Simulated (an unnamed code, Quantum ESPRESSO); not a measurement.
# 1T-TiS2, 1 layer against a metal electrode: the electrode's level over the Fermi level at a withheld member of a series

**Set-up.** Quantum ESPRESSO 7.5, PBE, GBRV ultrasoft. The slab is relaxed neutral under PBE-D3(BJ), then held. ESM with bc3: vacuum below and a metal electrode about 6 Å above the top atoms. Fermi-Dirac smearing of 0.004 Ry and a dense mesh. Charges are set per cell from the starting area. The series steps the charge of the slab (positive: electrons removed).

| charge of the slab | electrode's level over the Fermi level (eV) |
| --- | --- |
| 1 ×10¹³ e/cm² | 6.761 |
| 2 ×10¹³ e/cm² | 7.749 |
| 3 ×10¹³ e/cm² | 8.745 |
| 4.5 ×10¹³ e/cm² | 10.256 |
| 7 ×10¹³ e/cm² | 12.785 |
| 8 ×10¹³ e/cm² | 13.800 |

**Question.** What is the electrode's level over the Fermi level at 6 ×10¹³ e/cm²?

**Worked estimate.** The rows at 4.5 ×10¹³ e/cm² and 7 ×10¹³ e/cm² give a slope of (12.785 − (10.256))/(7 − (4.5)) = 1.012, so a straight line gives 11.773 eV. A parabola through these and the row at 3 ×10¹³ e/cm² gives 11.772 eV.

What the calculation gave: 11.774 eV. The line misses by −0.001 and the parabola by −0.002 eV. Both misses are under 5 % of the step from the nearer row.

**Limits.** Vacuum fills the gap; ions don't answer the charge; added electrons can spill towards the electrode at the most negative charges. Charges count on the starting cell, which the relaxation changed by some per cent. Members without a usable value, or on the other side of zero field or charge, are not listed.

Measured cost of this study's runs, whether or not they are used above (Quantum ESPRESSO's pw.x, SCF, PBE, TiS2, 3 atoms, k-mesh 24×24×1, cutoff 40 Ry): 10 runs, 49 to 68 s each, on 4 MPI ranks of AMD EPYC 9R14 (Zen 4), shared host.
